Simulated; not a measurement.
# C(110) slab, H on the bottom face (90 atoms): cheaper and dearer calculations compared

Aim: see how far forces, energy and gap of C(110) slab, H on the bottom face (90 atoms) move when the settings change, and what each change costs. A setting counts as converged where the r.m.s. difference of forces stays under 1 % of the r.m.s. force.

Method: Kohn-Sham DFT, PBE+D4, PAW (set soft_2), plane waves.

This is a report of a sequence of runs, with most program output left out.

In doubt: a hybrid run on one k-point (step 4), which bears on gaps, levels and energies.

## Step 1: Starting point

The cell holds 90 atoms: 60 C and 30 H. Its edges and angles: a = 12.611 Å, b = 10.701 Å, c = 14.151 Å, α = 90.0°, β = 90.0°, γ = 90.0°. It derives from C (diamond-structure). Diamond-structure C (a = 3.567 Å), (110) slab of 2 atomic planes, 5 x 3 surface cells, H on the broken bonds of the bottom face, 12 Å of vacuum; displaced by a Gaussian of 0.02 Å. Regions: slab, 60 atoms (60 C); hydrogen, 30 atoms (30 H). Vacuum lies along c.

Limits known from the start: Beside vacuum, support functions can miss their usual error bounds without a warning. The main run has no spin polarisation, so any moments at edges, vacancies or dangling bonds can't form in it. Sampling is at Γ alone, for a cell whose shortest periodic width is 11 Å.

## Step 2: Plane-wave single point

This run is the reference for what follows, at a cutoff of 420 eV.

File input.yaml:

```yaml
crystal:
  lattice:
    - [12.61125, 0.0, 0.0]
    - [0.0, 10.701, 0.0]
    - [0.0, 0.0, 14.15111]
  atoms:
    - { symbol: C, position: [0.90047, 0.16544, 0.48653] }
    - { symbol: C, position: [0.99961, 0.08516, 0.48665] }
    - { symbol: C, position: [0.00217, 0.99974, 0.57556] }
    - { symbol: C, position: [0.89902, 0.25417, 0.57613] }
    - { symbol: C, position: [0.1023, 0.16843, 0.4873] }
    - { symbol: C, position: [0.19946, 0.08842, 0.48817] }
    - { symbol: C, position: [0.20217, 0.00169, 0.57627] }
    - { symbol: C, position: [0.10177, 0.24913, 0.57457] }
[... 78 atom lines left out ...]
    - { symbol: H, position: [0.49859, 0.89354, 0.42419] }
    - { symbol: H, position: [0.6029, 0.68897, 0.42338] }
    - { symbol: H, position: [0.69996, 0.89137, 0.42322] }
    - { symbol: H, position: [0.80204, 0.69144, 0.42293] }
kpoints:
  mp_grid: { grid: [1, 1, 1] }
hamiltonian:
  xc: pbe
  dispersion: d4
scf:
  occupations: { method: gaussian, width: 0.05 }
output:
  forces: true
  populations: true
  dos:
    method: { smearing: { sigma: 0.15 } }
    de: 0.1
    projected:
      site_lists:
        C: [C]
        H: [H]
        slab: [0, 1, 2, 3, 4, 5, 6, 7, 8, 9, 10, 11, 12, 13, 14, 15, 16, 17, 18, 19, 20, 21, 22, 23, 24, 25, 26, 27, 28, 29, 30, 31, 32, 33, 34, 35, 36, 37, 38, 39, 40, 41, 42, 43, 44, 45, 46, 47, 48, 49, 50, 51, 52, 53, 54, 55, 56, 57, 58, 59]
        hydrogen: [60, 61, 62, 63, 64, 65, 66, 67, 68, 69, 70, 71, 72, 73, 74, 75, 76, 77, 78, 79, 80, 81, 82, 83, 84, 85, 86, 87, 88, 89]
  eigenvalues: true
  write_density: true
  write_potential: true
  volumetric_format: npy
```

On the command line:

```sh
> dft run input.yaml --threads 4 --pin off --max-ram 8192MiB --backend cpu --events-out ev --progress --plain --runs-dir out
```

Elapsed: 23 s, on 4 threads of Arm Neoverse V2, shared host; peak memory 1.6 GiB; 86 s of CPU time.

The program notes that the exchange-correlation potential is rough where the density is thin.

Numbers from this run:

* free energy: -15479.4570 eV
* free energy per atom: -171.9940 eV/atom
* SCF cycles: 17
* r.m.s. force component: 2.024 eV/Å
* longest force: 5.906 eV/Å
* Fermi energy: -1.054 eV
* gap (highest filled to lowest empty level): 0.6742 eV
* spilling of the projection: 0.008716

The r.m.s. force component of 2.0 eV/Å sets the scale for the differences below.

## Step 3: Dispersion off

The dispersion term is taken out, to show its share in the forces. Such a term doesn't depend on the density, so the levels stay.

This step: Kohn-Sham DFT, PBE, PAW (set soft_2), plane waves.

input.yaml, as its differences from that of step 2:

```diff
@@ -11,3 +11,2 @@
   xc: pbe
-  dispersion: d4
 scf:
@@ -18,3 +17,3 @@
   dos:
-    method: { smearing: { sigma: 0.15 } }
+    method: { smearing: { sigma: 0.08 } }
     de: 0.1
@@ -27,4 +26 @@
   eigenvalues: true
-  write_density: true
-  write_potential: true
-  volumetric_format: npy
```

Run time: 21 s. Hardware: 4 threads; peak memory 1.6 GiB; 81 s of CPU time.

Forces differ from the reference by 14 meV/Å r.m.s., 0.71 % of their size.

## Step 4: Functional HSE06+D4

HSE06 mixes in a quarter of exact exchange at short range, which counters self-interaction, at a higher cost. Besides, the parameters of the dispersion term change with the functional.

This step: Kohn-Sham DFT, HSE06+D4, PAW (set soft_2), plane waves.

input.yaml, as its differences from that of step 3:

```diff
@@ -10,3 +10,4 @@
 hamiltonian:
-  xc: pbe
+  xc: hse06
+  dispersion: d4
 scf:
@@ -17,3 +18,3 @@
   dos:
-    method: { smearing: { sigma: 0.08 } }
+    method: { smearing: { sigma: 0.1 } }
     de: 0.1
```

Wall time 3.9 min (4 threads); peak memory 3.5 GiB.

The program notes that the gap may close elsewhere in the zone.

Forces differ from the reference by 361 meV/Å r.m.s., 18 % of their size; the gap by +0.45 eV. It took 3.9 min and 34 cycles; the reference's time can't be set against it, since the two runs asked for unlike analyses.

Read from the output:

```yaml
free_energy: -15473.8487 eV
free_energy_per_atom: -171.9317 eV/atom
scf_cycles: 34
r_m_s_force_component: 2.341 eV/Å
longest_force: 6.967 eV/Å
fermi_energy: -1.043 eV
spacing_of_highest_filled_and_lowest_empty_level: 1.127 eV
spilling_of_the_projection: 0.008959
```

Length of the force by element and coordination:

```
element  coordination  atoms  mean length of the force (eV/Å)  spread  least  most
      C           all     60                             4.73    1.37   1.01  6.97
      C             3     30                             5.76   0.497   4.94  6.97
      C             4     30                             3.71    1.18   1.01  5.98
      H           all     30                            0.736   0.488  0.133  2.64
```

Löwdin charges by element and coordination (they lack the spilled electrons, 0.027 e an atom on average):

```
element  coordination  atoms  mean charge (e)  spread    least    most
      C           all     60          -0.0317  0.0466  -0.0942  0.0411
      C             3     30           0.0136  0.0128  -0.0103  0.0411
      C             4     30          -0.0769  0.0089  -0.0942  -0.061
      H           all     30            0.144  0.0103    0.125   0.170
```

By region:

```
  region  atoms  mean length of the force (eV/Å)
    slab     60                             4.73
hydrogen     30                            0.736
```

States in the cell by windows of 1 eV, zero at the Fermi level; the larger projections on atomic orbitals stand beside the total:

```
from (eV)  to (eV)  total  slab   C p  H s  hydrogen  C s
      -10       -9   25.7  21.4  18.2  3.9       3.9  3.2
       -9       -8    7.7   7.2   6.5  0.5       0.5  0.7
       -8       -7   22.0  19.0  17.5  2.8       2.8  1.5
       -7       -6   32.2  28.6  26.4  3.3       3.3  2.2
       -6       -5   24.2  21.4  20.7  2.7       2.7  0.7
       -5       -4   19.9  18.4  17.9  1.4       1.4  0.6
       -4       -3    0.0   0.0   0.0  0.0       0.0  0.0
       -3       -2    6.0   5.6   5.6  0.3       0.3  0.1
       -2       -1   11.5  10.5   9.9  0.9       0.9  0.6
       -1        0   18.5  17.3  16.0  0.9       0.9  1.3
        0        1   18.5  17.6  15.0  0.6       0.6  2.7
        1        2    5.5   5.3   4.5  0.1       0.1  0.7
        2        3    8.0   6.0   5.2  0.6       0.6  0.8
        3        4    7.8   1.6   1.0  1.6       1.6  0.7
        4        5   10.2   1.7   1.0  1.8       1.8  0.7
```

Between -22 and -10 eV lie 102 more states.

The levels nearest the highest filled one (over half full), pooled over k-points and spins:

```
level less the highest filled one (eV)  occupation
                                -0.314           2
                                -0.291           2
                                -0.112           2
                               -0.0333           2
                               -0.0091           2
                                     0           2
                                  1.13           0
                                  1.14           0
                                  1.16           0
                                  1.20           0
                                  1.37           0
                                  1.41           0
```

## Step 5: Cutoff 200 eV

A lower cutoff means fewer plane waves; the question is what that does to the forces. It goes from 420 to 200 eV.

This step: Kohn-Sham DFT, PBE+D4, PAW (set soft_2), plane waves.

input.yaml, as its differences from that of step 4:

```diff
@@ -10,3 +10,3 @@
 hamiltonian:
-  xc: hse06
+  xc: pbe
   dispersion: d4
@@ -18,3 +18,3 @@
   dos:
-    method: { smearing: { sigma: 0.1 } }
+    method: { smearing: { sigma: 0.15 } }
     de: 0.1
@@ -27 +27,3 @@
   eigenvalues: true
+basis:
+  ecutwfc: "200 eV"
```

It took 9.8 s on 4 threads; peak memory 0.7 GiB.

The program notes that the cutoff lies under the one recommended for these potentials.

Forces differ from the reference by 750 meV/Å r.m.s., 37 % of their size, far over a tolerance of 1 %; the energy by +1088 meV/atom and the gap by -0.051 eV. The setting is coarser than the default on purpose.

## Step 6: Functional r2SCAN+D4 (500 eV)

The meta-GGA r2SCAN uses the kinetic energy density as well as the density and its gradient. Besides, the parameters of the dispersion term change with the functional and the cutoff goes from 420 to 500 eV.

This step: Kohn-Sham DFT, r2SCAN+D4, PAW (set soft_2), plane waves.

input.yaml, as its differences from that of step 5:

```diff
@@ -10,3 +10,3 @@
 hamiltonian:
-  xc: pbe
+  xc: r2scan
   dispersion: d4
@@ -18,3 +18,3 @@
   dos:
-    method: { smearing: { sigma: 0.15 } }
+    method: { smearing: { sigma: 0.08 } }
     de: 0.1
@@ -27,3 +27 @@
   eigenvalues: true
-basis:
-  ecutwfc: "200 eV"
```

It took 73 s on 4 threads; peak memory 4.4 GiB; 4.8 min of CPU time.

Forces differ from the reference by 128 meV/Å r.m.s., 6.3 % of their size; the gap by +0.035 eV. It took 73 s and 18 cycles; the reference's time can't be set against it, since the two runs asked for unlike analyses.

## Step 7: Isolated slab (cell lengthened by the program)

Periodic images along the normal couple through the vacuum; this run cuts them off.

This step: Kohn-Sham DFT, PBE+D4, PAW (set soft_2), plane waves.

input.yaml, as its differences from that of step 6:

```diff
@@ -7,2 +7,3 @@
     [... the 90 atom lines of step 2 ...]
+  periodic: [true, true, false]
 kpoints:
@@ -10,3 +11,3 @@
 hamiltonian:
-  xc: r2scan
+  xc: pbe
   dispersion: d4
@@ -18,3 +19,3 @@
   dos:
-    method: { smearing: { sigma: 0.08 } }
+    method: { smearing: { sigma: 0.1 } }
     de: 0.1
@@ -27 +28,4 @@
   eigenvalues: true
+  write_density: true
+  write_potential: true
+  volumetric_format: npy
```

Elapsed: 52 s, on 4 threads; peak memory 2.9 GiB; 3.4 min of CPU time.

The program notes that it set the height of the cell itself.

Forces differ from the reference by 19 meV/Å r.m.s., 0.92 % of their size; the energy by +3.4 meV/atom. It took 2.3 times the reference's time (shared host, so rough).

The run gave:

| Property | Result |
| --- | --- |
| free energy | -15479.1531 eV |
| free energy per atom | -171.9906 eV/atom |
| SCF cycles | 18 |
| r.m.s. force component | 2.032 eV/Å |
| longest force | 5.914 eV/Å |
| Fermi energy | -4.498 eV |
| gap (highest filled to lowest empty level) | 0.6763 eV |
| potential 4.5 Å over the upper face | 5.936 eV |
| potential 4.5 Å under the lower face | 3.06 eV |
| spilling of the projection | 0.00872 |

Length of the force by element and coordination:

```
element  coordination  atoms  mean length of the force (eV/Å)  spread  least  most
      C           all     60                             4.11    1.11  0.831  5.91
      C             3     30                             4.83   0.448   4.09  5.91
      C             4     30                             3.39    1.12  0.831  5.60
      H           all     30                            0.812   0.551  0.135  2.90
```

Löwdin charges by element and coordination (they lack the spilled electrons, 0.026 e an atom on average):

```
element  coordination  atoms  mean charge (e)  spread   least     most
      C           all     60          -0.0311  0.0531  -0.102   0.0393
      C             3     30           0.0212  0.0094   0.002   0.0393
      C             4     30          -0.0834  0.0089  -0.102  -0.0668
      H           all     30            0.141  0.0103   0.121    0.167
```

By region:

```
  region  atoms  mean length of the force (eV/Å)
    slab     60                             4.11
hydrogen     30                            0.812
```

Density of states as counts of states in windows of 1 eV (from the Fermi level), total and the larger projections:

```
from (eV)  to (eV)  total  slab   C p  H s  hydrogen  C s
      -10       -9    8.1   7.6   5.0  0.5       0.5  2.6
       -9       -8   25.4  21.4  17.7  3.8       3.8  3.6
       -8       -7    7.9   7.0   6.4  0.9       0.9  0.5
       -7       -6   26.0  22.8  20.7  3.1       3.1  2.1
       -6       -5   32.6  28.9  26.6  3.4       3.4  2.3
       -5       -4   25.6  22.6  21.7  2.9       2.9  0.8
       -4       -3   18.3  17.1  16.6  1.1       1.1  0.5
       -3       -2    0.4   0.4   0.4  0.0       0.0  0.0
       -2       -1   14.0  12.7  12.1  1.2       1.2  0.6
       -1        0   21.6  20.3  18.8  1.0       1.0  1.6
        0        1   24.0  23.0  19.6  0.8       0.8  3.4
        1        2    3.7   3.5   3.0  0.2       0.2  0.5
        2        3    8.0   3.4   2.7  1.0       1.0  0.7
        3        4    9.1   1.5   0.9  1.4       1.4  0.6
        4        5   19.1   2.9   1.6  2.5       2.5  1.4
```

Between -19 and -10 eV lie 90 more states.

The levels nearest the highest filled one (over half full), pooled over k-points and spins:

```
level less the highest filled one (eV)  occupation
                                -0.136           2
                                -0.119           2
                               -0.0949           2
                               -0.0296           2
                               -0.0146           2
                                     0           2
                                 0.676           0
                                 0.678           0
                                 0.695           0
                                 0.725           0
                                 0.847           0
                                 0.883           0
```

Planar average of the electrostatic potential energy along the normal, with the Fermi level as zero, after a running mean with a triangular window 4 Å wide at its base:

```
height (Å)  potential energy (eV)
       0.0                   3.06
       0.7                   3.06
       1.6                   3.06
       2.4                   3.06
       3.2                   3.03
       4.0                   2.83
       4.9                   1.35
       5.6                  -1.88
       6.5                  -6.72
       7.2                  -9.00
       8.1                  -7.11
       8.8                  -2.12
       9.6                   2.40
      10.5                   5.45
      11.2                   5.89
      12.1                   5.93
      12.8                   5.94
      13.7                   5.94
      14.4                   5.94
      15.3                   5.94
      16.0                   5.94
      16.9                   5.94
      17.7                   5.94
      18.5                   5.94
      19.3                   5.90
      20.0                   5.64
      20.9                   4.86
      21.6                   4.00
      22.5                   3.29
      23.3                   3.08
      24.1                   3.06
      24.9                   3.06
      25.8                   3.06
      26.5                   3.06
      27.4                   3.06
      28.1                   3.06
```

## Step 8: Cutoff 500 eV

A higher cutoff tests whether the basis of the reference is converged. It goes from 420 to 500 eV.

input.yaml, as its differences from that of step 7:

```diff
@@ -7,3 +7,2 @@
     [... the 90 atom lines of step 2 ...]
-  periodic: [true, true, false]
 kpoints:
@@ -19,3 +18,3 @@
   dos:
-    method: { smearing: { sigma: 0.1 } }
+    method: { smearing: { sigma: 0.08 } }
     de: 0.1
@@ -28,4 +27,3 @@
   eigenvalues: true
-  write_density: true
-  write_potential: true
-  volumetric_format: npy
+basis:
+  ecutwfc: "500 eV"
```

The job ended after 31 s (4 threads; peak memory 2 GiB; 2 min of CPU time).

Forces differ from the reference by 3.4 meV/Å r.m.s., 0.17 % of their size, well within a tolerance of 1 %; the energy by -2.7 meV/atom.

## Step 9: Support functions high

The cell is solved in localised support functions.

This step: Kohn-Sham DFT, PBE+D4, PAW (set soft_2), localised support functions (high).

input.yaml, as its differences from that of step 8:

```diff
@@ -14,2 +14,5 @@
   occupations: { method: gaussian, width: 0.05 }
+  eigensolver: { kind: { support_functions: { accuracy: high } } }
+  mixing: { beta: 0.4 }
+  max_iter: 150
 output:
@@ -27,3 +30 @@
   eigenvalues: true
-basis:
-  ecutwfc: "500 eV"
```

Elapsed: 7.3 min, on 4 threads; peak memory 6.1 GiB.

The program notes that the band table was not solved further than the SCF left it and it switched symmetry off.

Keys that differ from the reference: support_functions.accuracy = "high", scf.max_iter = 150 and scf.mixing.beta = 0.4.

Forces differ from the reference by 4.1 meV/Å r.m.s., 0.20 % of their size, well within a tolerance of 1 %; the energy by -3.6 meV/atom. It took 7.3 min and 28 cycles; the reference's time can't be set against it, since the two runs asked for unlike analyses.

## Step 10: Support functions low

With localised support functions most steps grow linearly with size, though the diagonalisation grows faster unless the density matrix is cut; this run measures error and cost at this size.

This step: Kohn-Sham DFT, PBE+D4, PAW (set soft_2), localised support functions (low).

input.yaml, as its differences from that of step 9:

```diff
@@ -14,3 +14,3 @@
   occupations: { method: gaussian, width: 0.05 }
-  eigensolver: { kind: { support_functions: { accuracy: high } } }
+  eigensolver: { kind: { support_functions: { accuracy: low } } }
   mixing: { beta: 0.4 }
@@ -21,3 +21,3 @@
   dos:
-    method: { smearing: { sigma: 0.08 } }
+    method: { smearing: { sigma: 0.1 } }
     de: 0.1
```

It took 88 s on 4 threads; peak memory 2.9 GiB.

Keys that differ from the reference: support_functions.accuracy = "low", scf.max_iter = 150 and scf.mixing.beta = 0.4.

Forces differ from the reference by 4.5 meV/Å r.m.s., 0.22 % of their size, well within a tolerance of 1 %; the energy by -3.5 meV/atom. It took 88 s and 15 cycles; the reference's time can't be set against it, since the two runs asked for unlike analyses.

## Step 11: Other settings

Changed here: scf.mixing.algorithm = "anderson", scf.mixing.beta = 0.9 and scf.mixing.ndim = 2.

This step: Kohn-Sham DFT, PBE+D4, PAW (set soft_2), plane waves.

input.yaml, as its differences from that of step 10:

```diff
@@ -14,10 +14,8 @@
   occupations: { method: gaussian, width: 0.05 }
-  eigensolver: { kind: { support_functions: { accuracy: low } } }
-  mixing: { beta: 0.4 }
-  max_iter: 150
+  mixing: { algorithm: anderson, beta: 0.9, ndim: 2 }
 output:
   forces: true
-  populations: true
+  populations: intrinsic
   dos:
-    method: { smearing: { sigma: 0.1 } }
+    method: { smearing: { sigma: 0.15 } }
     de: 0.1
```

Run time: 14 min. Hardware: 4 threads; peak memory 1.7 GiB.

Notices of the run: runaway suspected.

Forces differ from the reference by 0.017 meV/Å r.m.s., 9.0e-4 % of their size, well within a tolerance of 1 %.

[end of part 1 of 2]

[Logs are printed without paths, hosts, clocks, repeated set-up lines and the standing remarks that a program may print on its own settings, such as how far it seeks lower states.]

[Hosts, paths, dates, database ids (printed as entryN), source tags and the programs' standing remarks are cut or masked in the printed files.]
